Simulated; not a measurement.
# Hf2NOS MXene under honeycomb GaN, AC: dipole of the cell against applied field, fitted and tested on a withheld row

System: Hf2NOS MXene under honeycomb GaN, AC, 1 S, 2 Hf, 2 N, 1 O and 1 Ga in the cell. Cell as run: a = 3.261, b = 3.261, c = 26.003 Å, angles 90.0, 90.0, 120.0°, 7 atoms. From the study “Stack of Hf2NOS MXene under honeycomb GaN, shifted by two thirds of the diagonal in a perpendicular field”.

Method: plane-wave DFT, PBE-D3(BJ), built-in PAW; response to a field along the normal, atoms held. The program's warnings: xc potential rough in thin density. There is no gap over 0.03 eV, with or without the field. The first relaxation ran with spin and lost its moment, and the later runs have none; other magnetic states were not tried. Spin-orbit coupling is left out, which matters for the bands of elements this heavy.

The table, with one value held back:

| applied field (V/Å) | dipole of the cell (e·Å) |
| --- | --- |
| -0.05 | 0.0373 |
| 0 | 0.0608 |
| 0.05 | 0.0842 |
| 0.1 | ? |
| 0.2 | 0.1547 |
| 0.3 | 0.2017 |

Fit the rows given and predict the dipole of the cell at applied field = 0.1 V/Å.

**Law.** In a weak field the induced dipole is proportional to the field, so the points should lie on a straight line whose intercept is the permanent dipole. In symbols, p = c0 + c1 F, with dipole of the cell in e·Å.

**Fit.** Least squares on 5 rows: the means are 0.1 for F and 0.10774 for the value; the sums about the means are Sxx = 0.085 and Sxy = 0.039925. So c1 = Sxy/Sxx = 0.469706 and c0 = 0.10774 − c1 × 0.1 = 0.060769.

| applied field (V/Å) | computed | fit | computed − fit |
| --- | --- | --- | --- |
| -0.05 | 0.0373 | 0.03728 | 0.00002 |
| 0 | 0.0608 | 0.06077 | 0.00003 |
| 0.05 | 0.0842 | 0.08425 | -0.00005 |
| 0.2 | 0.1547 | 0.15471 | -0.00001 |
| 0.3 | 0.2017 | 0.20168 | 0.00002 |

The slope, 0.47 e Å²/V, is the response of the cell; times 14.40 eV Å it is a polarisability volume α of 6.76 Å³. Over the cell's area of 9.209 Å², 4πα/A = 9.23 Å, which in a slab model is d (1 − 1/ε).

**Prediction.** At applied field = 0.1 V/Å the law predicts 0.10774 e·Å. The computed value is 0.1077 e·Å, within one unit of its last digit of the prediction. The row lies between fitted rows, so this is an interpolation. The miss is of the size of the rounding of the printed values.

Measured cost of this study's runs, whether or not they are used above (PBE-D3(BJ), Hf2GaSN2O, 7 atoms, k-mesh 18×18×1, cutoff 420 eV), all on 4 threads of Arm Neoverse V1, shared host:

| run | runs | wall time |
| --- | --- | --- |
| SCF, bands and DOS | 2 | 49 to 53 s each |
| SCF and bands | 4 | 37 to 39 s each |

[Hosts, paths, dates, database ids (printed as entryN), source tags and the programs' standing remarks are cut or masked in the printed files.]

[Maps of the electrostatic potential energy from the program leave out the sawtooth potential of an applied field or a dipole correction, so their vacuum need not be flat; planar profiles and work functions include it.]
